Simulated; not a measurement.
Two G0W0 runs on CF/CF/CF (chair multilayer).

The cell holds 12 atoms: 6 C and 6 F. Its edges and angles: a = 2.577 Å, b = 2.577 Å, c = 53.100 Å, α = 90.0°, β = 90.0°, γ = 120.0°. Regions: layer 1 (CF), 4 atoms (2 C and 2 F); layer 2 (CF), 4 atoms (2 C and 2 F); layer 3 (CF), 4 atoms (2 C and 2 F). Vacuum lies along c.

```xyz
12
Lattice="2.5774 0.0000 0.0000 -1.2887 2.2321 0.0000 0.0000 0.0000 53.1000" Properties=species:S:1:pos:R:3
C     0.0000    1.4880   20.9357
C     1.2887    0.7440   20.4425
F     0.0000    1.4880   22.2989
F     1.2887    0.7440   19.0790
C     0.0000    1.4880   26.7965
C     1.2887    0.7440   26.3035
F     0.0000    1.4880   28.1597
F     1.2887    0.7440   24.9403
C     0.0000    1.4880   32.6575
C     1.2887    0.7440   32.1643
F     0.0000    1.4880   34.0210
F     1.2887    0.7440   30.8011
```

The structure was relaxed with PBEsol-D3(BJ). The runs that relaxed it are not among those shown.

The first (start PBEsol, 6×6×1 mesh, 245 empty bands, screening to 50 eV, PAW set soft_1 files; 8 threads of Arm Neoverse V1, shared host) gave, on its mesh: starting gap 2.90 eV, G0W0 gap 6.10 eV, mean of 1 + 4πα/V (set by the cell height) 1.55, 44 s.

**Question.** The second changes empty bands from 245 to 102 and screening cutoff (eV) from 50.0 to 28. What does it give?

It gave: starting gap 2.90 eV, G0W0 gap 6.48 eV, mean of 1 + 4πα/V (set by the cell height) 1.55, 21 s. The G0W0 gap moves by +0.38 eV, +0.00 eV from the start and +0.38 eV from the correction. Σc changes by −0.14 eV at the valence top and +0.23 eV at the conduction bottom, and Σx − Vxc between them by −0.0001 eV.

Limits: not at the basis limit; coarse mesh for a sheet.

[Paths, hosts, dates, memory and timing lines, banners, echoed tables and standing remarks are left out of the program output.]

[Logs are printed without paths, hosts, clocks, repeated set-up lines and the standing remarks that a program may print on its own settings, such as how far it seeks lower states.]

[Runs of the session that timed out or met a known fault of the program may be left out.]

[Cells called generated may have been cut or substituted from an entry of the Crystallography Open Database or the Materials Project.]

[Hosts, paths, dates, database ids (printed as entryN), source tags and the programs' standing remarks are cut or masked in the printed files.]
